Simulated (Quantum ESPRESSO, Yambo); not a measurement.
Sb (buckled honeycomb monolayer), treated twice.

The cell holds 2 atoms: 2 Sb. Cell: a = 4.127 Å, b = 4.127 Å, c = 14.000 Å, α = 90.0°, β = 90.0°, γ = 120.0°. Vacuum lies along c.

```
Sb
1.0
     4.12723    0.00000    0.00000
    -2.06361    3.57428    0.00000
     0.00000    0.00000   14.00000
Sb
2
Direct
  0.33333 0.66667 0.44158
  0.66667 0.33333 0.55842
```

The structure was relaxed with PBE. The runs that relaxed it are not among those shown. Spin-orbit coupling is left out unless a run names it.

The first (Yambo, G0W0 on PBE, norm-conserving files, 6×6×1 mesh, 209 bands, screening to 142.9 eV, Godby-Needs plasmon pole) moved the gap on the mesh from 1.31 eV to 2.16 eV.

Question: What gap does the second give (Yambo, one-shot Hartree-Fock on PBE, norm-conserving files, 6×6×1 mesh, 209 bands, static)?

5.37 eV, that is +3.21 eV from the first. Without screening, exchange opens the gap far too much.

The many-body steps are scalar-relativistic: spin-orbit coupling is not in them.

Measured cost of this study's runs, whether or not they are used above (Sb, 2 atoms, cutoff 88 Ry), all on 4 MPI ranks of Arm Neoverse V2, shared host:

| program | run | level | k-mesh | bands | wall time |
| --- | --- | --- | --- | --- | --- |
| Quantum ESPRESSO's pw.x | SCF | PBE | 9×9×1 | – | 21 s |
| Quantum ESPRESSO's pw.x | states at fixed density | PBE | 6×6×1 | 423 | 3.6 min |

Each time is that of one step. Some steps read the files of earlier runs, which need not all be listed here.

[Paths, hosts, dates, memory and timing lines, banners, echoed tables and standing remarks are left out of the program output.]

[Logs are printed without paths, hosts, clocks, repeated set-up lines and the standing remarks that a program may print on its own settings, such as how far it seeks lower states.]

[Runs of the session that timed out or met a known fault of the program may be left out.]

[Hosts, paths, dates, database ids (printed as entryN), source tags and the programs' standing remarks are cut or masked in the printed files.]

[This study's Quantum ESPRESSO runs used version 7.5.]
